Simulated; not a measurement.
# Honeycomb GeSe monolayer in a perpendicular field, part 3 of 4

Aim: how the honeycomb GeSe monolayer screens a field along its normal, and what the field does to its bands. A positive field points along +c.

Plane-wave DFT, r2SCAN-D4, built-in PAW (the session's first sound run).

So far, gap along the path (eV): step 3 (single point, field 0) 2.64; step 4 (field 0.1 V/Å) 2.64; step 5 (field -0.1 V/Å) 2.63; step 6 (field 0.5 V/Å) 2.64; step 7 (field -0.3 V/Å) 2.63.

## Step 9: Same geometry, cutoff 420 eV, functional LDA

This step: plane-wave DFT, LDA, built-in PAW.

The geometry is kept and the functional is LDA; other changes against the main runs: SCF threshold 1.0e-10 → 1.0e-09 eV, cutoff 500 → 420, k-mesh 18×18×1 → 6×6×1 and no dispersion term, which doesn't act on the electrons.

input.yaml

```yaml
crystal:
  lattice:
    - [3.6201391546, 0.0, 0.0]
    - [-1.8100695773, 3.1351324732, 0.0]
    - [0.0, 0.0, 19.4287189723]
  atoms:
    - { symbol: Se, position: [0.6666666667, 0.3333333333, 0.4632317763] }
    - { symbol: Ge, position: [0.3333333333, 0.6666666667, 0.5367682237] }
kpoints:
  mp_grid: { grid: [6, 6, 1] }
hamiltonian:
  xc: lda
scf:
  occupations: { method: fermi_dirac, width: 0.05 }
  convergence: { dr2_threshold: 1.0e-09 }
efield:
  axis: 3
  dipole_correction: true
  ramp_position: 0.9434
  ramp_width: 0.1132
  amplitude: 0.1
output:
  write_potential: true
  write_density: true
  volumetric_format: npy
```

The run is started by

```
$ dft run input.yaml --threads 4 --pin off --max-ram 6144MiB --backend cpu --events-out ev --progress --plain --runs-dir out
```

Numbers of over 12 decimals in the logs are rounded to 6 here.

Log:

```text
[...]
Crystal: 2 atoms, lattice volume = 220.508 Å³
Basis set: ecut = 420 eV, 4265 PW (Γ)
Bands: 19, of which v1, the nominal top of the filled ones, is band 15 counted from 1 (14 counted from 0)
Symmetry: 6 space group operations
[...]
k-points: 7 of 36 (time reversal used)
[...]
SCF iter  10: F=-9599.065296 eV  HF=-9599.065296 eV  |F-HF|=1.00e-10  |Δ(HF+E_count)|=   1.62e-9  Δρ=1.36e-7  dr2=3.37e-11  ethr=3.33e-12  p=0.050 e·Å  D=4.07e-2 V/Å  ΔV_dip=-0.79 eV  dr2_dipole=1.67e-12  V_vac-E_F(+/−)=5.34/4.48 eV  ⟨swp⟩=3.0  Hψ=431  notcnv=0
SCF 1 converged in 10 iterations: F = -9599.065296 eV  dr2 = 3.37e-11
[...]
SCF converged after 10 iterations
Free energy (F): -9599.065296 eV
[...]
Internal energy: -9599.065296 eV  (E = F + TS)
E sigma→0 (E₀):  -9599.065296 eV
Fermi energy:    -2.109522 eV
Dipole field:    D = 0.040723 V/Å  (p = 0.049625 e·Å, saw-weighted, corrected)
Work function:   not extracted (applied field tilts the vacuum); planar V_es + V_field profile in the machine report
[...]
--- Band table (eV; the first three rows and the last of 7) ---
  k-point 0: bands = [... 11 lower, -9.6442, -3.5075, -3.2724, -3.2724, -0.7105, 1.4600, 1.4600, 2.3104]
  k-point 1: bands = [... 11 lower, -9.5813, -5.1159, -3.7562, -3.2915, -0.2235, 1.3280, 1.8580, 2.7421]
  k-point 2: bands = [... 11 lower, -9.9845, -6.3819, -4.4787, -3.5182, -1.0029, 1.1911, 2.0546, 3.7292]
  k-point 6: bands = [... 11 lower, -10.5652, -7.0413, -5.3216, -4.1276, -0.7349, 1.4087, 2.1595, 5.3221]
```

The job ended after 1.2 s (4 threads of Arm Neoverse V1, shared host; peak memory 0.41 GiB).

This step gave:

```yaml
dipole_along_the_normal: 0.04963 e·Å
```

The dipole is 0.0496 e·Å.

## Step 10: Same geometry, cutoff 420 eV, functional LDA (run 2)

The same run in the opposite field.

Edit input.yaml of step 9 so:

```diff
@@ -20,3 +20,3 @@
   ramp_width: 0.1132
-  amplitude: 0.1
+  amplitude: -0.1
 output:
```

Log:

```text
[...]
Crystal: 2 atoms, lattice volume = 220.508 Å³
Basis set: ecut = 420 eV, 4265 PW (Γ)
Bands: 19, of which v1, the nominal top of the filled ones, is band 15 counted from 1 (14 counted from 0)
Symmetry: 6 space group operations
[...]
k-points: 7 of 36 (time reversal used)
[...]
--- Band table (eV; the first three rows and the last of 7) ---
  k-point 0: bands = [... 11 lower, -9.6618, -3.5225, -3.2850, -3.2850, -0.7461, 1.4417, 1.4417, 2.0302]
  k-point 1: bands = [... 11 lower, -9.5992, -5.1245, -3.7690, -3.3138, -0.2532, 1.2956, 1.8390, 2.5138]
  k-point 2: bands = [... 11 lower, -10.0019, -6.3921, -4.4917, -3.5362, -1.0256, 1.1614, 2.0351, 3.5090]
  k-point 6: bands = [... 11 lower, -10.5821, -7.0542, -5.3264, -4.1511, -0.7563, 1.3792, 2.1309, 5.3015]
[key lines of the parts left out:]
SCF converged after 10 iterations
Free energy (F): -9599.060357 eV
Fermi energy:    -2.131070 eV
Dipole field:    D = -0.000222 V/Å  (p = -0.000270 e·Å, saw-weighted, corrected)
```

Elapsed: 1.2 s, on 4 threads; peak memory 0.41 GiB.

The dipole is -2.7e-4 e·Å.

## Step 11: Response at this level

This step: plane-wave DFT, LDA, built-in PAW; response to a field along the normal, atoms held.

The two signs of the field give the slope at this level.

This step gave:

```
equivalent conductor thickness p/(ε₀AE) : 3.978 Å
```

The induced dipole is that of a conductor 3.98 Å thick.

## Step 12: Same geometry, cutoff 420 eV, functional PBE

This step: plane-wave DFT, PBE, built-in PAW.

The geometry is kept and the functional is PBE; other changes against the main runs: SCF threshold 1.0e-10 → 1.0e-09 eV, cutoff 500 → 420, k-mesh 18×18×1 → 6×6×1 and no dispersion term, which doesn't act on the electrons.

Edit input.yaml of step 10 so:

```diff
@@ -11,3 +11,3 @@
 hamiltonian:
-  xc: lda
+  xc: pbe
 scf:
@@ -20,3 +20,3 @@
   ramp_width: 0.1132
-  amplitude: -0.1
+  amplitude: 0.1
 output:
```

Log:

```text
[...]
Crystal: 2 atoms, lattice volume = 220.508 Å³
Basis set: ecut = 420 eV, 4265 PW (Γ)
Bands: 19, of which v1, the nominal top of the filled ones, is band 15 counted from 1 (14 counted from 0)
Symmetry: 6 space group operations
[...]
k-points: 7 of 36 (time reversal used)
[...]
--- Band table (eV; the first three rows and the last of 7) ---
  k-point 0: bands = [... 11 lower, -9.3326, -3.2496, -3.0524, -3.0524, -0.3264, 1.7512, 1.7512, 2.3329]
  k-point 1: bands = [... 11 lower, -9.2667, -4.8682, -3.5334, -3.0451, 0.1119, 1.6457, 2.1519, 2.7792]
  k-point 2: bands = [... 11 lower, -9.6733, -6.1336, -4.2536, -3.2719, -0.6649, 1.5068, 2.3491, 3.8171]
  k-point 6: bands = [... 11 lower, -10.2603, -6.7894, -5.0950, -3.8670, -0.4156, 1.7338, 2.4624, 5.6391]
[key lines of the parts left out:]
SCF converged after 10 iterations
Free energy (F): -9764.420736 eV
Fermi energy:    -1.821277 eV
Dipole field:    D = 0.038979 V/Å  (p = 0.047500 e·Å, saw-weighted, corrected)
```

Wall time 1.2 s (4 threads); peak memory 0.42 GiB.

The dipole is 0.0475 e·Å.

## Step 13: Same geometry, cutoff 420 eV, functional PBE (run 2)

The same run in the opposite field.

Edit input.yaml of step 12 so:

```diff
@@ -20,3 +20,3 @@
   ramp_width: 0.1132
-  amplitude: 0.1
+  amplitude: -0.1
 output:
```

Log:

```text
[...]
Crystal: 2 atoms, lattice volume = 220.508 Å³
Basis set: ecut = 420 eV, 4265 PW (Γ)
Bands: 19, of which v1, the nominal top of the filled ones, is band 15 counted from 1 (14 counted from 0)
Symmetry: 6 space group operations
[...]
k-points: 7 of 36 (time reversal used)
[...]
--- Band table (eV; the first three rows and the last of 7) ---
  k-point 0: bands = [... 11 lower, -9.3508, -3.2660, -3.0655, -3.0655, -0.3634, 1.7323, 1.7323, 2.0714]
  k-point 1: bands = [... 11 lower, -9.2852, -4.8774, -3.5467, -3.0683, 0.0810, 1.6069, 2.1323, 2.5718]
  k-point 2: bands = [... 11 lower, -9.6913, -6.1444, -4.2672, -3.2909, -0.6885, 1.4758, 2.3290, 3.6021]
  k-point 6: bands = [... 11 lower, -10.2778, -6.8029, -5.1001, -3.8916, -0.4380, 1.7039, 2.4322, 5.6145]
[key lines of the parts left out:]
SCF converged after 10 iterations
Free energy (F): -9764.416233 eV
Fermi energy:    -1.843872 eV
Dipole field:    D = -0.002037 V/Å  (p = -0.002482 e·Å, saw-weighted, corrected)
```

The job ended after 1.2 s (4 threads; peak memory 0.42 GiB; 4.3 s of CPU time).

The dipole is -0.00248 e·Å.

## Step 14: Response at this level

This step: plane-wave DFT, PBE, built-in PAW; response to a field along the normal, atoms held.

The induced dipole is that of a conductor 3.98 Å thick.

## Step 15: Same geometry, cutoff 500 eV, functional r2SCAN

This step: plane-wave DFT, r2SCAN, built-in PAW.

The geometry is kept and the functional is r2SCAN; other changes against the main runs: SCF threshold 1.0e-10 → 1.0e-09 eV, k-mesh 18×18×1 → 6×6×1 and no dispersion term, which doesn't act on the electrons.

Edit input.yaml of step 13 so:

```diff
@@ -11,3 +11,3 @@
 hamiltonian:
-  xc: pbe
+  xc: r2scan
 scf:
@@ -20,3 +20,3 @@
   ramp_width: 0.1132
-  amplitude: -0.1
+  amplitude: 0.1
 output:
```

Log:

```text
[...]
Crystal: 2 atoms, lattice volume = 220.508 Å³
Basis set: ecut = 500 eV, 5687 PW (Γ), exchange–correlation on 108×108×576 points (64 copies of the dense FFT grid, shifted against one another)
Bands: 19, of which v1, the nominal top of the filled ones, is band 15 counted from 1 (14 counted from 0)
Symmetry: 6 space group operations
[...]
--- Band table (eV; the first three rows and the last of 7) ---
  k-point 0: bands = [... 11 lower, -9.7783, -3.5070, -3.3831, -3.3831, -0.1128, 1.7573, 1.7573, 2.6392]
  k-point 1: bands = [... 11 lower, -9.7031, -5.2115, -3.8785, -3.3121, 0.1913, 1.8477, 2.1715, 3.0742]
  k-point 2: bands = [... 11 lower, -10.1306, -6.5275, -4.6254, -3.5528, -0.6135, 1.6470, 2.3852, 4.2126]
  k-point 6: bands = [... 11 lower, -10.7618, -7.1959, -5.4699, -4.1621, -0.4123, 1.8583, 2.5833, 6.0794]
[key lines of the parts left out:]
SCF converged after 9 iterations
Free energy (F): -9781.310528 eV
Fermi energy:    -1.935328 eV
Dipole field:    D = 0.037548 V/Å  (p = 0.045756 e·Å, saw-weighted, corrected)
```

Elapsed: 3.3 s, on 4 threads; peak memory 0.76 GiB.

The dipole is 0.0458 e·Å.

## Step 16: Same geometry, cutoff 500 eV, functional r2SCAN (run 2)

The same run in the opposite field.

Edit input.yaml of step 15 so:

```diff
@@ -20,3 +20,3 @@
   ramp_width: 0.1132
-  amplitude: 0.1
+  amplitude: -0.1
 output:
```

Log:

```text
[...]
Crystal: 2 atoms, lattice volume = 220.508 Å³
Basis set: ecut = 500 eV, 5687 PW (Γ), exchange–correlation on 108×108×576 points (64 copies of the dense FFT grid, shifted against one another)
Bands: 19, of which v1, the nominal top of the filled ones, is band 15 counted from 1 (14 counted from 0)
Symmetry: 6 space group operations
[...]
--- Band table (eV; the first three rows and the last of 7) ---
  k-point 0: bands = [... 11 lower, -9.7965, -3.5243, -3.3952, -3.3952, -0.1500, 1.7381, 1.7381, 2.3885]
  k-point 1: bands = [... 11 lower, -9.7217, -5.2200, -3.8909, -3.3357, 0.1614, 1.8106, 2.1517, 2.8598]
  k-point 2: bands = [... 11 lower, -10.1487, -6.5375, -4.6382, -3.5723, -0.6375, 1.6166, 2.3649, 3.9845]
  k-point 6: bands = [... 11 lower, -10.7796, -7.2089, -5.4738, -4.1877, -0.4349, 1.8275, 2.5530, 6.0625]
[key lines of the parts left out:]
SCF converged after 9 iterations
Free energy (F): -9781.306287 eV
Fermi energy:    -1.958583 eV
Dipole field:    D = -0.002777 V/Å  (p = -0.003384 e·Å, saw-weighted, corrected)
```

It took 3.3 s on 4 threads; peak memory 0.76 GiB.

The dipole is -0.00338 e·Å.

## Step 17: Response at this level

This step: plane-wave DFT, r2SCAN, built-in PAW; response to a field along the normal, atoms held.

The induced dipole is that of a conductor 3.92 Å thick.

## Step 18: Same geometry, cutoff 420 eV, functional HSE06

This step: plane-wave DFT, HSE06, built-in PAW.

The geometry is kept and the functional is HSE06; other changes against the main runs: SCF threshold 1.0e-10 → 1.0e-09 eV, cutoff 500 → 420, k-mesh 18×18×1 → 6×6×1 and no dispersion term, which doesn't act on the electrons.

Edit input.yaml of step 16 so:

```diff
@@ -11,3 +11,3 @@
 hamiltonian:
-  xc: r2scan
+  xc: hse06
 scf:
@@ -20,3 +20,3 @@
   ramp_width: 0.1132
-  amplitude: -0.1
+  amplitude: 0.1
 output:
```

Log:

```text
[...]
Crystal: 2 atoms, lattice volume = 220.508 Å³
Basis set: ecut = 420 eV, 4265 PW (Γ)
Bands: 19, of which v1, the nominal top of the filled ones, is band 15 counted from 1 (14 counted from 0)
Symmetry: 6 space group operations
[...]
k-points: 7 of 36 (time reversal used)
[...]
k-point 0: bands = [... 11 lower, -10.4312, -3.7729, -3.6010, -3.6010, 0.0078, 2.1737]
  k-point 1: bands = [... 11 lower, -10.3393, -5.5498, -4.1219, -3.5593, 0.4090, 2.0083]
  k-point 2: bands = [... 11 lower, -10.7752, -6.9732, -4.9138, -3.8004, -0.4625, 1.8441]
  k-point 6: bands = [... 11 lower, -11.4381, -7.6800, -5.8467, -4.4393, -0.2235, 2.1054]
  guard bands above this table: 2 of the run's 19 bands. The solve was not asked for them (output.publish_guard_bands: true or output.eigenvalues: true publishes all)
[key lines of the parts left out:]
Free energy (F): -9766.674560 eV
Fermi energy:    -1.979317 eV
Dipole field:    D = 0.040977 V/Å  (p = 0.049935 e·Å, saw-weighted, corrected)
```

The job ended after 19 s (4 threads; peak memory 2.4 GiB).

A gap read on the k-mesh alone can miss the band edges.

The dipole is 0.0499 e·Å.

## Step 19: Same geometry, cutoff 420 eV, functional HSE06 (run 2)

The same run in the opposite field.

Edit input.yaml of step 18 so:

```diff
@@ -20,3 +20,3 @@
   ramp_width: 0.1132
-  amplitude: 0.1
+  amplitude: -0.1
 output:
```

Log:

```text
[...]
Crystal: 2 atoms, lattice volume = 220.508 Å³
Basis set: ecut = 420 eV, 4265 PW (Γ)
Bands: 19, of which v1, the nominal top of the filled ones, is band 15 counted from 1 (14 counted from 0)
Symmetry: 6 space group operations
[...]
k-points: 7 of 36 (time reversal used)
[...]
--- Band table (eV; the first three rows and the last of 7) ---
  k-point 0: bands = [... 11 lower, -10.4503, -3.7916, -3.6138, -3.6138, -0.0332, 2.1339]
  k-point 1: bands = [... 11 lower, -10.3586, -5.5587, -4.1350, -3.5845, 0.3747, 1.9456]
  k-point 2: bands = [... 11 lower, -10.7938, -6.9839, -4.9273, -3.8209, -0.4878, 1.8095]
  k-point 6: bands = [... 11 lower, -11.4562, -7.6937, -5.8514, -4.4656, -0.2478, 2.0719]
[...]
[key lines of the parts left out:]
Free energy (F): -9766.669511 eV
Fermi energy:    -2.003833 eV
Dipole field:    D = 0.000433 V/Å  (p = 0.000527 e·Å, saw-weighted, corrected)
```

It took 19 s on 4 threads; peak memory 2.4 GiB.

The dipole is 5.3e-4 e·Å.

## Step 20: Side by side

Times are for 4 threads of Arm Neoverse V1, shared host. Results by setting:

```csv
no.,functional,field,dipole along the normal (e·Å),time,memory (GiB)
1,lda,0.1 V/Å,0.04963,1.2 s,0.41
2,lda,-0.1 V/Å,-2.70e-4,1.2 s,0.41
3,pbe,0.1 V/Å,0.04750,1.2 s,0.42
4,pbe,-0.1 V/Å,-0.002482,1.2 s,0.42
5,r2scan,0.1 V/Å,0.04576,3.3 s,0.76
6,r2scan,-0.1 V/Å,-0.003384,3.3 s,0.76
7,hse06,0.1 V/Å,0.04993,19 s,2.4
8,hse06,-0.1 V/Å,5.27e-4,19 s,2.4
```

## Step 21: Response at this level

This step: plane-wave DFT, HSE06, built-in PAW; response to a field along the normal, atoms held.

The induced dipole is that of a conductor 3.94 Å thick.

## Step 22: Varying the input: basis.ecutwfc = "800 eV" and hamiltonian.xc = "rpbe"

This step: plane-wave DFT, r2SCAN-D4, built-in PAW, but for the change named below.

A run with a changed input: it repeats the earlier run at 0.1 V/Å with basis.ecutwfc to 800 eV and hamiltonian.xc from r2scan to rpbe.

input.yaml, the sections that differ from step 19:

```yaml
kpoints:
  mp_grid: { grid: [18, 18, 1] }
  band_path:
    path: [[0, 0, 0], [0.5, 0, 0], [0.33333333, 0.33333333, 0], [0, 0, 0]]
    npoints: 16
hamiltonian:
  xc: rpbe
  dispersion: d4
scf:
  occupations: { method: fermi_dirac, width: 0.05 }
  convergence: { dr2_threshold: 1.0e-10 }
efield:
  axis: 3
  dipole_correction: true
  ramp_position: 0.9434
  ramp_width: 0.1132
  amplitude: 0.1
basis:
  ecutwfc: "800 eV"
# crystal, output: as in step 19
```

Log:

```text
[...]
Crystal: 2 atoms, lattice volume = 220.508 Å³
Basis set: ecut = 800 eV, 11387 PW (Γ)
Bands: 19, of which v1, the nominal top of the filled ones, is band 15 counted from 1 (14 counted from 0)
Symmetry: 6 space group operations
[...]
k-points: 37 of 324 (time reversal used)
[...]
SCF iter  12: F=-9777.308120 eV  HF=-9777.308120 eV  |F-HF|=7.28e-12  |Δ(HF+E_count)|=  1.04e-10  Δρ=5.49e-8  dr2=1.10e-11  ethr=1.00e-12  p=0.046 e·Å  D=3.80e-2 V/Å  ΔV_dip=-0.74 eV  dr2_dipole=1.51e-12  V_vac-E_F(+/−)=4.94/4.02 eV  ⟨swp⟩=2.0  Hψ=1406  notcnv=0
SCF 1 converged in 12 iterations: F = -9777.308120 eV  dr2 = 1.10e-11
[...]
SCF converged after 12 iterations
Free energy (F): -9777.308120 eV
[...]
Internal energy: -9777.308120 eV  (E = F + TS)
E sigma→0 (E₀):  -9777.308120 eV
Fermi energy:    -1.666976 eV
Dipole field:    D = 0.038032 V/Å  (p = 0.046346 e·Å, saw-weighted, corrected)
Work function:   not extracted (applied field tilts the vacuum); planar V_es + V_field profile in the machine report
[...]
--- Band table (eV; the first three rows and the last of 37) ---
  k-point 0: bands = [... 11 lower, -9.2096, -3.1504, -2.9867, -2.9867, -0.1691, 1.8522, 1.8522, 2.2655]
  k-point 1: bands = [... 11 lower, -9.1974, -3.3820, -3.0513, -3.0461, 0.0692, 1.7123, 1.9154, 2.3402]
  k-point 2: bands = [... 11 lower, -9.1678, -4.0434, -3.2254, -3.0110, 0.3904, 1.5523, 2.0733, 2.5116]
  k-point 36: bands = [... 11 lower, -10.1444, -6.6958, -5.0195, -3.7737, -0.2740, 1.8716, 2.5756, 5.7612]
```

Run time: 18 s. Hardware: 4 threads; peak memory 1 GiB.

Numbers from this step:

- gap on the k-mesh: 2.376 eV
- dipole along the normal: 0.04635 e·Å
- gap along the path: 2.371 eV
- smallest direct gap along the path: 2.580 eV
- gap, the smaller of path and mesh: 2.371 eV

Electronic bands along the path, in eV, zero at the Fermi level of the run, which the smearing sets inside the gap:

```csv
point,band 12,band 13,band 14,band 15,band 16,band 17,band 18,band 19
Γ,-7.54,-1.48,-1.32,-1.32,1.50,3.52,3.52,3.93
halfway,-7.55,-4.00,-2.19,-1.28,1.39,3.65,4.09,4.78
M,-8.55,-4.18,-2.81,-2.20,1.34,2.69,4.06,5.66
halfway,-8.49,-4.44,-3.46,-2.07,1.80,3.36,3.52,6.21
K,-8.48,-5.03,-3.35,-2.11,1.39,3.54,4.24,7.43
halfway,-7.63,-4.03,-3.05,-1.25,2.05,3.23,4.03,5.18
Γ,-7.54,-1.48,-1.32,-1.32,1.50,3.52,3.52,3.93
```

The electronic bands as a text plot (rows in eV, shown from -8.6 to 3.9 only):

```
    3.7 |+++++++++++++         +++++++++++++              +++++++
    3.2 |  +++++      ++++       +++        ++++ ++++++++++++++
    2.6 |                 +++++++               +
    2.1 |   ++++                               ++++++++++++++++
    1.6 |+++    ++++         ++++++++++++++++++                ++
    1.1 |           +++++++++
    0.6 |
    0.0 |
   -0.5 |
   -1.0 |        **                                 ******
   -1.5 |********  ******                      *****      *******
   -2.0 |   *   ****     **********************          *   **
   -2.6 |    **     **********                        *** ***
   -3.1 |      *              ****                  **   *
   -3.6 |       ***               ************** ***  ***
   -4.1 |          ****************             ******
   -4.7 |                          ****     ****
   -5.2 |                              *****
   -5.7 |
   -6.2 |
   -6.7 |
   -7.3 |   *******                                    ******
   -7.8 |***       *****                         ******      ****
   -8.3 |               *************************
         Γ                   M           K                      Γ
```

```csv
quantity,this run,earlier run,difference
dipole along the normal (e·Å),0.04635,0.04524,0.0011
gap along the path (eV),2.371,2.636,-0.26
smallest direct gap along the path (eV),2.580,2.854,-0.27
gap on the k-mesh (eV),2.376,2.641,-0.26
```

What moves beyond 0.01 in its unit (for the dipole 0.5 % and 5e-5 e·Å): smallest direct gap along the path (-0.274 eV), gap on the k-mesh (-0.265 eV), gap along the path (-0.265 eV) and dipole along the normal (+0.00111 e·Å).

(Part 3 of 4 ends here.)

[Logs are printed without paths, hosts, clocks, repeated set-up lines and the standing remarks that a program may print on its own settings, such as how far it seeks lower states.]

[Hosts, paths, dates, database ids (printed as entryN), source tags and the programs' standing remarks are cut or masked in the printed files.]

[Maps of the electrostatic potential energy from the program leave out the sawtooth potential of an applied field or a dipole correction, so their vacuum need not be flat; planar profiles and work functions include it.]
